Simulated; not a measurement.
Entries from a set of simulations; values are calculated unless marked as measured.

### Surface bands of Ag(100), 15 layers

The cell holds 15 atoms: 15 Ag. Its edges and angles: a = 2.892 Å, b = 2.892 Å, c = 46.630 Å, α = 90.0°, β = 90.0°, γ = 90.0°. Vacuum lies along c.

- method: plane-wave DFT, PBE, built-in PAW (and 1 further level or step)
- program: unnamed code
- settings of one run: cutoff 420 eV, 14×14×1 k-mesh, Fermi-Dirac occupations, smearing width 0.05 eV, surface Ag(100), 15 layers, PAW set soft 2
- cost: 5 runs, 1.7 h in all on 4 threads of Arm Neoverse V1, shared host (the runs of this entry)
- notes: The program’s warnings: xc potential rough in thin density. The slab has an inversion centre, so with spin-orbit coupling every level stays doubly degenerate, and a Rashba splitting of one face can’t be read off as a split pair. The in-plane lattice is held at a typed value, so part of the relaxation answers the strain against the functional’s own lattice constant. Image-potential states are missing at this level, since the potential falls off too fast in the vacuum.
- work function: 4.26 eV
- surface-weighted level nearest the Fermi level at the zone centre: -2.97 eV
- surface-weighted level nearest the Fermi level at M: -2.50 eV
- surface-weighted level nearest the Fermi level at X: 0.182 eV

12 levels at the symmetry points, from 3 eV under the Fermi level to 2.0 eV over it, pass the bound for weight on the outer layers; the nearest lies at +0.18 eV at X. Levels are listed where the outer two layers of both faces together hold 0.3 more of the projected weight than an even spread would give them (0.9 at most); these levels are without spin-orbit coupling; free-electron-like surface states are only partly caught by such projections, and levels that are merely confined by the slab can pass too.

[Hosts, paths, dates, database ids (printed as entryN), source tags and the programs' standing remarks are cut or masked in the printed files.]

[Maps of the electrostatic potential energy from the program leave out the sawtooth potential of an applied field or a dipole correction, so their vacuum need not be flat; planar profiles and work functions include it.]
